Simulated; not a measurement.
# A GaAs/AlAs heterostructure: alignment and tunnelling, part 2 of 4

Is the second crystal in GaAs/AlAs a barrier for electrons, for holes, or both? The lead is GaAs zinc blende(111) and the layer set into it AlAs zinc blende(111), on a common net of side 4.066 Å (+0.0 % and +0.4 % against typed lattice constants near PBE's). Layer spacings come from each crystal relaxed along the normal on that net, and the joins take bond lengths estimated from both crystals. The first steps treat the bulk crystals alone. A measured valence offset exists (0.57 eV, GaAs higher) and is compared at the end.

PBE DFT, plane waves, PAW files (the session's first sound run).

So far. Step 3 (The bulk crystal and its band edges, strain 0, crystal …): The searched edges give 0.145 eV, as on the mesh.

**4. Relaxing along the normal, strain 0.0035, crystal AlAs zinc blende(111)**

System of this step: AlAs. The structure is trigonal, space group R3m (No. 160). Conventional cell: a = 4.066 Å, b = 4.066 Å, c = 9.900 Å, α = 90.00°, β = 90.00°, γ = 120.00°. Nearest to Al lie 4 As at 2.48 to 2.49 Å. As has 4 Al at 2.48 to 2.49 Å nearest. Farther neighbours are not listed.

The crystal is held to the common net and relaxed along the normal.

Input file input.yaml:

```yaml
crystal:
  lattice:
    - [4.066, 0.0, 0.0]
    - [-2.033, 3.5212592918, 0.0]
    - [0.0, 0.0, 9.9001692106]
  atoms:
    - { symbol: Al, position: [0.0, 0.0, 0.0] }
    - { symbol: As, position: [0.0, 0.0, 0.25] }
    - { symbol: Al, position: [0.3333333333, 0.6666666667, 0.3333333333] }
    - { symbol: As, position: [0.3333333333, 0.6666666667, 0.5833333333] }
    - { symbol: Al, position: [0.6666666667, 0.3333333333, 0.6666666667] }
    - { symbol: As, position: [0.6666666667, 0.3333333333, 0.9166666667] }
kpoints:
  mp_grid: { grid: [6, 6, 4] }
scf:
  occupations: { method: fixed }
  max_iter: 120
hamiltonian:
  xc: pbe
output: {}
relax:
  f_tol: 0.01
  max_steps: 40
  cell: { fix: [a, b, angles] }
```

The run is started by

```sh
$ dft run input.yaml --threads 4 --pin off --max-ram 16384MiB --backend cpu --events-out ev --progress --plain --runs-dir out
```

Numbers of over 12 decimals in the logs are rounded to 6 here.

What it wrote:

```text
[...]
Crystal: 6 atoms, lattice volume = 141.745 Å³
Basis set: ecut = 420 eV, 2793 PW (Γ), exchange–correlation on 60×60×144 points (8 copies of the dense FFT grid, shifted against one another)
Bands: 33, of which v1, the nominal top of the filled ones, is band 27 counted from 1 (26 counted from 0)
Symmetry: 18 space group operations
[...]
k-points: 24 of 144 (time reversal used)
[...]
SCF iter   1: F=—  HF=-16183.830919 eV  |F-HF|=—  |Δ(HF+E_count)|=         —  Δρ=1.71e-3  dr2=7.89e-3  ethr=1.77e-3  ⟨swp⟩=4.8  Hψ=2874  notcnv=0  defer=72
[...]
SCF iter   7: F=-16183.828561 eV  HF=-16183.828561 eV  |F-HF|=7.23e-9  |Δ(HF+E_count)|=   1.74e-7  Δρ=1.30e-6  dr2=2.49e-9  ethr=1.85e-10  ⟨swp⟩=4.0  Hψ=2460  notcnv=0
SCF 1 converged in 7 iterations: F = -16183.828561 eV  dr2 = 2.49e-9
[...]
relax step   1: F+E_penalty+E_count = -16183.82856058 eV  Δ(F+E_penalty+E_count) = +0.000e0 eV  max|allowed force component| = 5.073e-2 eV/Å  Δτ_max = 0.0000 Å  P = -0.348 GPa  Ω = 141.745 Å³  fix = [a, b, alpha, beta, gamma]  reactions: a -0.594, b -0.594 GPa  (7 SCF iters, dr2 threshold 1.00e-7 eV, accepted)
Crystal: 6 atoms, lattice volume = 141.649 Å³
[...]
SCF iter   4: F=-16183.828998 eV  HF=-16183.828998 eV  |F-HF|=2.49e-8  |Δ(HF+E_count)|=   1.21e-7  Δρ=4.03e-6  dr2=2.58e-8  ethr=2.98e-10  ⟨swp⟩=4.0  Hψ=2426  notcnv=0
SCF 2 converged in 4 iterations: F = -16183.828998 eV  dr2 = 2.58e-8
relax step   2: F+E_penalty+E_count = -16183.82899801 eV  Δ(F+E_penalty+E_count) = -4.374e-4 eV  max|allowed force component| = 5.657e-3 eV/Å  Δτ_max = 0.0029 Å  P = -0.306 GPa  Ω = 141.649 Å³  energy of the carried Pulay correction = +1.666e-5 eV  fix = [a, b, alpha, beta, gamma]  reactions: a -0.504, b -0.504 GPa  (4 SCF iters, dr2 threshold 1.61e-7 eV, accepted)
Crystal: 6 atoms, lattice volume = 141.733 Å³
[...]
SCF iter   4: F=-16183.829005 eV  HF=-16183.829005 eV  |F-HF|=8.24e-9  |Δ(HF+E_count)|=   5.51e-8  Δρ=2.23e-6  dr2=9.35e-9  ethr=3.59e-11  ⟨swp⟩=4.2  Hψ=2516  notcnv=0
SCF 3 converged in 4 iterations: F = -16183.829005 eV  dr2 = 9.35e-9
relax step   3: F+E_penalty+E_count = -16183.82900480 eV  Δ(F+E_penalty+E_count) = -6.790e-6 eV  max|allowed force component| = 3.054e-4 eV/Å  Δτ_max = 0.0001 Å  P = -0.346 GPa  Ω = 141.733 Å³  energy of the carried Pulay correction = +2.168e-6 eV  fix = [a, b, alpha, beta, gamma]  reactions: a -0.514, b -0.514 GPa  (4 SCF iters, dr2 threshold 1.94e-8 eV, accepted)
[...]
SCF iter   5: F=-16183.829005 eV  HF=-16183.829005 eV  |F-HF|=9.09e-12  |Δ(HF+E_count)|=  1.82e-12  Δρ=1.28e-7  dr2=2.38e-11  ethr=1.00e-12  ⟨swp⟩=4.0  Hψ=2497  notcnv=0
SCF 4 converged in 5 iterations: F = -16183.829005 eV  dr2 = 2.38e-11
relax step   4: F+E_penalty+E_count = -16183.82900480 eV  Δ(F+E_penalty+E_count) = -1.946e-9 eV  max|allowed force component| = 3.091e-4 eV/Å  Δτ_max = 0.0000 Å  P = -0.346 GPa  Ω = 141.733 Å³  fix = [a, b, alpha, beta, gamma]  reactions: a -0.514, b -0.514 GPa  stress off target by 1.06e-2 GPa on what of the cell is left free  SCF on the basis re-selected at this cell (its energy is not comparable with the rows above)  (5 SCF iters)
basis re-selected at this cell: Δ(F+E_penalty+E_count) = -1.946e-9 eV, ΔP = +0.000 GPa vs the last step (what re-selecting the basis moved, of the pressure what is left beyond the Pulay correction that the steps carried, after the strain that the cell walked since its last selection, with what the two solves' SCF thresholds leave and, on support functions, any second-order correction that the steps lacked; it is no m [...]
SCF converged after 5 iterations
Free energy (F): -16183.829005 eV
[...]
Internal energy: -16183.829005 eV  (E = F + TS)
E sigma→0 (E₀):  -16183.829005 eV
Fermi energy:    5.961098 eV
[...]
--- Forces (eV/Å), atoms counted from 1 ---
  atom   1  Al     0.00000000     0.00000000     0.00030964
  atom   2  As     0.00000000    -0.00000000    -0.00030848
  atom   3  Al     0.00000000     0.00000000     0.00030964
  atom   4  As     0.00000000    -0.00000000    -0.00030848
  atom   5  Al     0.00000000     0.00000000     0.00030964
  atom   6  As     0.00000000    -0.00000000    -0.00030848
  max |Σ_I F_I| component: 3.50e-6 eV/Å
--- Stress (GPa, compression-positive) ---
       -0.513732      -0.000000       0.000000
       -0.000000      -0.513732       0.000000
        0.000000       0.000000      -0.010578
  P = ⅓ Tr σ = -0.3460 GPa (-3.460 kbar)
--- Relaxed structure (3 steps of the walk, 3 accepted, 1 SCFs on fresh bases) ---
[...]
cell:  # Å, volume = 141.7325 Å³
    - [4.066000, 0, 0]
    - [-2.033000, 3.521259, 0]
    - [0, 0, 9.899293]
  atoms:
    - { symbol: Al, position: [0, 0, -0.000299595] }
    - { symbol: As, position: [0, 0, 0.250300] }
    - { symbol: Al, position: [0.333333, 0.666667, 0.333034] }
    - { symbol: As, position: [0.333333, 0.666667, 0.583633] }
    - { symbol: Al, position: [0.666667, 0.333333, 0.666367] }
    - { symbol: As, position: [0.666667, 0.333333, 0.916966] }
```

The job ended after 5.8 s (4 threads of Arm Neoverse V2, shared host; peak memory 0.45 GiB; 22 s of CPU time).

Little changed from the start: no atom moved by 0.005 Å and no cell edge by 0.1 %.

Numbers from this step:

```
free energy  : -16183.8290 eV
Fermi energy : 5.961 eV
pressure     : -0.3460 GPa
```

**5. The bulk crystal and its band edges, strain 0.0035, crystal AlAs zinc blende(111)**

The band edges of the next crystal.

Input file input.yaml:

```yaml
crystal:
  lattice:
    - [4.066, 0.0, 0.0]
    - [-2.033, 3.5212592918, 0.0]
    - [0.0, 0.0, 9.8992927281]
  atoms:
    - { symbol: Al, position: [0.0, 0.0, -0.0002995947] }
    - { symbol: As, position: [0.0, 0.0, 0.2502995947] }
    - { symbol: Al, position: [0.3333333333, 0.6666666667, 0.3330337386] }
    - { symbol: As, position: [0.3333333333, 0.6666666667, 0.5836329281] }
    - { symbol: Al, position: [0.6666666667, 0.3333333333, 0.6663670719] }
    - { symbol: As, position: [0.6666666667, 0.3333333333, 0.9169662614] }
kpoints:
  mp_grid: { grid: [8, 8, 4] }
  band_path: { path: [VBM, CBM], npoints: 24 }
scf:
  occupations: { method: fixed }
  max_iter: 120
hamiltonian:
  xc: pbe
output:
  eigenvalues: true
checkpoint:
  write: AlAs.run
  compress: false
  write_wavefunctions: false
```

What it wrote:

```text
[...]
Crystal: 6 atoms, lattice volume = 141.733 Å³
Basis set: ecut = 420 eV, 2793 PW (Γ)
Bands: 33, of which v1, the nominal top of the filled ones, is band 27 counted from 1 (26 counted from 0)
Symmetry: 18 space group operations
[...]
k-points: 35 of 256 (time reversal used)
[...]
SCF iter   1: F=—  HF=-16183.846596 eV  |F-HF|=—  |Δ(HF+E_count)|=         —  Δρ=1.82e-3  dr2=8.95e-3  ethr=1.77e-3  ⟨swp⟩=4.8  Hψ=4183  notcnv=0  defer=107
[...]
SCF iter   7: F=-16183.843857 eV  HF=-16183.843857 eV  |F-HF|=8.41e-9  |Δ(HF+E_count)|=   1.78e-7  Δρ=1.39e-6  dr2=2.77e-9  ethr=1.85e-10  ⟨swp⟩=9.5  Hψ=4759  notcnv=0
SCF 1 converged in 7 iterations: F = -16183.843857 eV  dr2 = 2.77e-9
[...]
SCF converged after 7 iterations
Free energy (F): -16183.843857 eV
[...]
Internal energy: -16183.843857 eV  (E = F + TS)
E sigma→0 (E₀):  -16183.843857 eV
Fermi energy:    5.958699 eV
[...]
--- Band table (eV; the first three rows and the last of 35) ---
  k-point 0: bands = [... 23 lower, 5.2646, 5.9112, 5.9112, 5.9587, 7.6598, 8.0969, 8.0969, 10.1381, ... 2 higher]
  k-point 1: bands = [... 23 lower, 5.4448, 5.4448, 5.8369, 5.8369, 7.9313, 8.2053, 8.3341, 10.2719, ... 2 higher]
  k-point 2: bands = [... 23 lower, 5.6554, 5.6554, 5.6554, 5.6554, 7.8735, 8.5065, 8.5065, 10.5576, ... 2 higher]
  k-point 34: bands = [... 23 lower, 3.3530, 3.7966, 3.7966, 4.4713, 9.5322, 9.7132, 9.7132, 10.1757, ... 2 higher]
```

The job ended after 12 s (4 threads; peak memory 0.45 GiB; 46 s of CPU time).

Numbers from this step:

- free energy: -16183.8439 eV
- Fermi energy: 5.959 eV
- gap on the k-mesh: 1.480 eV
- gap on path: 1.480 eV, by band count; negative where bands overlap
- edge places on path: 0, 0.8922 1/A along the path

The electronic bands at the labelled points (eV, zero at the Fermi level (highest filled level under fixed occupations); v1 is the highest filled band, c1 the lowest empty one):

| point | v4 | v3 | v2 | v1 | c1 | c2 | c3 | c4 |
| --- | --- | --- | --- | --- | --- | --- | --- | --- |
| VBM | -0.69 | -0.05 | -0.05 | 0.00 | 1.70 | 2.14 | 2.14 | 4.18 |
| halfway | -1.63 | -0.91 | -0.73 | -0.61 | 2.48 | 2.95 | 3.27 | 4.03 |
| CBM | -2.05 | -2.05 | -1.25 | -1.25 | 1.48 | 2.27 | 2.86 | 2.86 |

The searched edges give 1.48 eV, as on the mesh.

**6. Transmission through the layer, stack GaAs 12 / AlAs 2, barrier thickness 3.3 Å**

This step: PBE DFT, plane waves, PAW files; ballistic transmission by layer matching, the first crystal as both leads.

System of this step: GaAs (12) / AlAs (2). The cell holds 14 atoms: 7 As, 6 Ga and 1 Al. Its edges and angles: a = 4.066 Å, b = 4.066 Å, c = 23.286 Å, α = 95.0°, β = 85.0°, γ = 120.0°. Regions: 0: GaAs, 12 atoms (6 As and 6 Ga); 1: AlAs, 2 atoms (1 As and 1 Al). The structure's axis is c.

The layer is set into the first crystal, whose middle serves as both leads. T(E) is solved over a window about the lead's gap, at the wavevectors (0, 0).

Input file input.yaml:

```yaml
crystal:
  lattice:
    - [4.066, 0.0, 0.0]
    - [-2.033, 3.5212592918, 0.0]
    - [2.033, -1.1737530973, 23.1669795981]
  atoms:
    - { symbol: As, position: [0.0, 0.0, 0.0] }
    - { symbol: Ga, position: [0.3214777392, 0.6785222608, 0.0355667825] }
    - { symbol: As, position: [0.2856907746, 0.7143092254, 0.1429276762] }
    - { symbol: Ga, position: [0.6071685138, 0.3928314862, 0.1784944587] }
    - { symbol: As, position: [0.5713815492, 0.4286184508, 0.2858553525] }
    - { symbol: Ga, position: [-0.1071407116, 0.1071407116, 0.3214221349] }
    - { symbol: As, position: [-0.1429276762, 0.1429276762, 0.4287830287] }
    - { symbol: Ga, position: [0.178550063, 0.821449937, 0.4643498111] }
    - { symbol: As, position: [0.1427630984, 0.8572369016, 0.5717107049] }
    - { symbol: Ga, position: [0.4642408375, 0.5357591625, 0.6072774874] }
    - { symbol: As, position: [0.4284538729, 0.5715461271, 0.7146383812] }
    - { symbol: Ga, position: [-0.2500683879, 0.2500683879, 0.7502051636] }
    - { symbol: As, position: [-0.2858807269, 0.2858807269, 0.8576421808] }
    - { symbol: Al, position: [0.0356684561, 0.9643315439, 0.8929946317] }
kpoints:
  mp_grid: { grid: [8, 8, 1] }
scf:
  occupations: { method: fermi_dirac, width: 0.02585 }
  max_iter: 120
hamiltonian:
  xc: pbe
output:
  eigenvalues: true
  transmission:
    leads: [[5, 7]]
    kpoints: [[0.0, 0.0]]
    e_range: [-1.57, 2.03]
    de: 0.04
  write_potential: true
  write_density: true
  volumetric_format: npy
```

What it wrote:

```text
Warning: crystal.symmetry: narrowed to the stabiliser of the k-point mesh — unitary ops 6 → 2; excluded 4 operations that carry a point of the 8×8×1 mesh (shift [0, 0, 0]) off the mesh (the run samples exactly the mesh kpoints.mp_grid names, as under crystal.symmetry.detect: false, and its converged state has the mesh's symmetry, not the crystal's; ε∞, the Born charges and the force constants of a linear response (`dielectric:` by the response, `phonons.method: dfpt`) are averaged over those of the crystal's operations that the state keeps within a tolerance, where `mesh_tensors`, `unaveraged_element` or `gamma_mean_max_change_ev_ang2` stands beside them; [rest of the remark cut]
[...]
Crystal: 14 atoms, lattice volume = 331.692 Å³
Basis set: ecut = 420 eV, 6479 PW (Γ)
Bands: 112, of which v1, the nominal top of the filled ones, is band 93 counted from 1 (92 counted from 0)
Symmetry: 2 space group operations
k-points: 21 of 64 (time reversal used)
[...]
SCF iter   1: F=—  HF=-57233.756762 eV  |F-HF|=—  |Δ(HF+E_count)|=         —  Δρ=1.83e-3  dr2=2.31e-2  ethr=1.77e-3  ⟨swp⟩=6.0  Hψ=8483  notcnv=0  defer=11
[...]
SCF iter   9: F=-57233.746411 eV  HF=-57233.746412 eV  |F-HF|=3.49e-8  |Δ(HF+E_count)|=   9.17e-8  Δρ=1.58e-6  dr2=4.60e-8  ethr=5.38e-11  ⟨swp⟩=8.0  Hψ=8072  notcnv=0
SCF 1 converged in 9 iterations: F = -57233.746411 eV  dr2 = 4.60e-8
[...]
transmission: 5 of 30 steps passed
transmission: 13 of 30 steps passed
[...]
transmission: 30 of 30 steps passed
SCF converged after 9 iterations
Free energy (F): -57233.746411 eV
[...]
Internal energy: -57233.746360 eV  (E = F + TS)
E sigma→0 (E₀):  -57233.746386 eV
Entropy (-TS):   -0.000051 eV (-0.004 meV/atom)
Fermi energy:    7.494240 eV
[...]
--- Band table (eV; the first three rows and the last of 21) ---
  k-point 0: bands = [... 89 lower, 7.0886, 7.3252, 7.3252, 7.3290, 7.6334, 8.2599, 8.3451, 8.5475, ... 15 higher]
  k-point 1: bands = [... 89 lower, 6.6608, 7.0077, 7.1188, 7.1370, 8.8662, 9.2961, 9.3091, 9.4168, ... 15 higher]
  k-point 2: bands = [... 89 lower, 6.3481, 6.4920, 6.5880, 6.7559, 9.0574, 9.2560, 9.4671, 9.5246, ... 15 higher]
  k-point 20: bands = [... 89 lower, 5.8307, 5.8930, 6.1616, 6.1994, 8.7281, 8.8047, 8.8471, 9.0879, ... 15 higher]
--- Transmission ---
  basis      : 121 plane waves across, 30 finite elements along
  points     : 1, as listed
  energies   : 91 from -1.570000 to 2.030000 eV about the Fermi level, 0.040000 eV apart; the leads are filled to 0.000000 eV, and channels, transmission and decay are at -0.010000 eV
  crystal 0  : As1Ga1, at the sites [5, 7], period 3.3112 Å, over 21.52 Å; its Hamiltonian steps by up to 2.3 meV
    offset         : up to 0.0000 Å between an atom of the period and one for which it stands
    channels       : 0.000000e0 a spin
    conductance    : none, the energies end too early or step too widely for 300 K: set another output.transmission.e_range or a lower de, or, where they end at an eighth of basis.ecutwfc, a higher one
    slowest decay  : 0.0088 /Å at (0.0000, 0.0000)
  junction   : crystal 0 to crystal 0, 12.41 to 32.27 Å
    transmission   : 0.000000e0 a spin
[...]
```

The job ended after 25 s (4 threads; peak memory 1.3 GiB; 98 s of CPU time).

Numbers from this step:

| Item | Value |
| --- | --- |
| free energy | -57233.7464 eV |
| Fermi energy | 7.494 eV |
| potential step in the lower lead | 2.3 meV |
| slowest decay in the lead, at its filling level | 0.0088 Å⁻¹ |

One spin. The transmission, mean over the listed wavevectors by energy, zero at the Fermi level:

energy (eV), transmission, mean over the listed wavevectors and a bar:
```
    -1.57       0.94 ###########
    -1.49       0.94 ###########
    -1.37       0.94 ###########
    -1.29       0.94 ###########
    -1.17       1.70 #####################
    -1.09       2.28 ############################
    -0.97       2.46 ##############################
    -0.89       2.48 ##############################
    -0.81       2.47 ##############################
    -0.69       2.42 #############################
    -0.61       2.37 #############################
    -0.49       2.25 ###########################
    -0.41       2.14 ##########################
    -0.29       1.87 #######################
    -0.21       1.56 ###################
    -0.13       0.94 ###########
    -0.01       0.00 
     0.07       0.85 ##########
     0.19       0.93 ###########
     0.27       0.93 ###########
     0.39       0.94 ###########
     0.47       0.95 ###########
     0.59       0.96 ############
     0.67       0.96 ############
     0.75       0.98 ############
     0.87       1.06 #############
     0.95       1.07 #############
     0.99       1.08 #############
     1.07       1.07 #############
     1.15       1.05 #############
     1.27       0.95 ###########
     1.35       0.00 
     1.43       0.00 
     1.55       0.00 
     1.63       0.00 
     1.75       0.00 
     1.83       0.00 
     1.95       0.00 
     2.03       0.00
```

Lower lead, k parallel (0, 0); values up to 1.5 1/Å, a degenerate pair printed once or twice; energies at which all values exceed this have no row. Im kz of the slowest decaying states against energy, zero at the Fermi level:

| energy (eV) | decay 1 (Å⁻¹) | decay 2 (Å⁻¹) | decay 3 (Å⁻¹) | decay 4 (Å⁻¹) |
| --- | --- | --- | --- | --- |
| -1.490 | 0.365 | 0.365 | 0.983 | 1.17 |
| -1.410 | 0.312 | 0.963 | 1.17 | 1.34 |
| -1.290 | 0.205 | 0.205 | 0.933 | 1.16 |
| -1.210 | 0.0657 | 0.0657 | 0.913 | 1.15 |
| -1.090 | 0.882 | 1.14 | 1.32 | - |
| -1.010 | 0.862 | 1.14 | 1.32 | - |
| -0.890 | 0.830 | 1.13 | 1.31 | - |
| -0.810 | 0.809 | 1.12 | 1.31 | - |
| -0.690 | 0.776 | 1.11 | 1.30 | - |
| -0.610 | 0.753 | 1.10 | 1.30 | - |
| -0.490 | 0.718 | 1.09 | 1.29 | - |
| -0.410 | 0.694 | 1.09 | 1.09 | 1.28 |
| -0.290 | 0.657 | 1.08 | 1.28 | - |
| -0.210 | 0.631 | 1.07 | 1.27 | - |
| -0.090 | 0.00502 | 0.0903 | 0.0904 | 0.590 |
| -0.010 | 0.00878 | 0.156 | 0.561 | 1.05 |
| 0.110 | 0.214 | 0.514 | 1.04 | 1.25 |
| 0.190 | 0.242 | 0.480 | 1.04 | 1.24 |
| 0.310 | 0.274 | 0.425 | 1.03 | 1.24 |
| 0.390 | 0.291 | 0.383 | 1.02 | 1.23 |
| 0.510 | 0.309 | 0.313 | 0.313 | 1.01 |
| 0.590 | 0.246 | 0.324 | 0.999 | 1.22 |
| 0.710 | 0.0846 | 0.339 | 0.339 | 0.987 |
| 0.790 | 0.347 | 0.979 | 1.20 | - |
| 0.910 | 0.357 | 0.967 | 0.967 | 1.19 |
| 0.990 | 0.362 | 0.959 | 0.959 | 1.18 |
| 1.110 | 0.368 | 0.946 | 1.18 | - |
| 1.190 | 0.371 | 0.938 | 1.17 | - |
| 1.310 | 0.0268 | 0.375 | 0.925 | 1.16 |
| 1.390 | 0.0932 | 0.376 | 0.916 | 1.15 |
| 1.510 | 0.137 | 0.377 | 0.377 | 0.903 |
| 1.590 | 0.156 | 0.377 | 0.893 | 1.14 |
| 1.710 | 0.178 | 0.375 | 0.879 | 1.13 |
| 1.790 | 0.189 | 0.373 | 0.870 | 1.12 |
| 1.910 | 0.202 | 0.369 | 0.855 | 1.11 |
| 1.990 | 0.208 | 0.366 | 0.845 | 0.845 |

Lower lead, k parallel (0, 0). Table of Re kz of states that move upwards by energy, zero at the Fermi level:

| energy (eV) | channel 1 (Å⁻¹) | channel 2 (Å⁻¹) | channel 3 (Å⁻¹) |
| --- | --- | --- | --- |
| -1.410 | -0.161 | - | - |
| -1.210 | -0.138 | - | - |
| -1.010 | -0.643 | -0.643 | -0.116 |
| -0.810 | -0.503 | -0.503 | -0.0929 |
| -0.610 | -0.388 | -0.388 | -0.0696 |
| -0.410 | -0.275 | -0.275 | -0.0457 |
| -0.210 | -0.139 | -0.139 | -0.0205 |
| -0.010 | - | - | - |
| 0.190 | 0.0270 | - | - |
| 0.390 | 0.0552 | - | - |
| 0.590 | 0.0852 | - | - |
| 0.790 | -0.777 | 0.119 | - |
| 0.990 | -0.591 | 0.159 | - |
| 1.190 | -0.450 | 0.217 | - |
| 1.390 | - | - | - |

At the listed wavevectors the lead's channels close after -0.13 eV and open again at +0.07 eV (grid energies). At +0.27 eV, 0.2 eV over the upper of these grid energies, the mean transmission is 0.93, and at -0.33 eV it is 2.0. In the worse lead the potential repeats within 2.3 meV, which the program lets pass.

(Part 2 of 4 ends here.)

[Logs are printed without paths, hosts, clocks, repeated set-up lines and the standing remarks that a program may print on its own settings, such as how far it seeks lower states.]

[Hosts, paths, dates, database ids (printed as entryN), source tags and the programs' standing remarks are cut or masked in the printed files.]
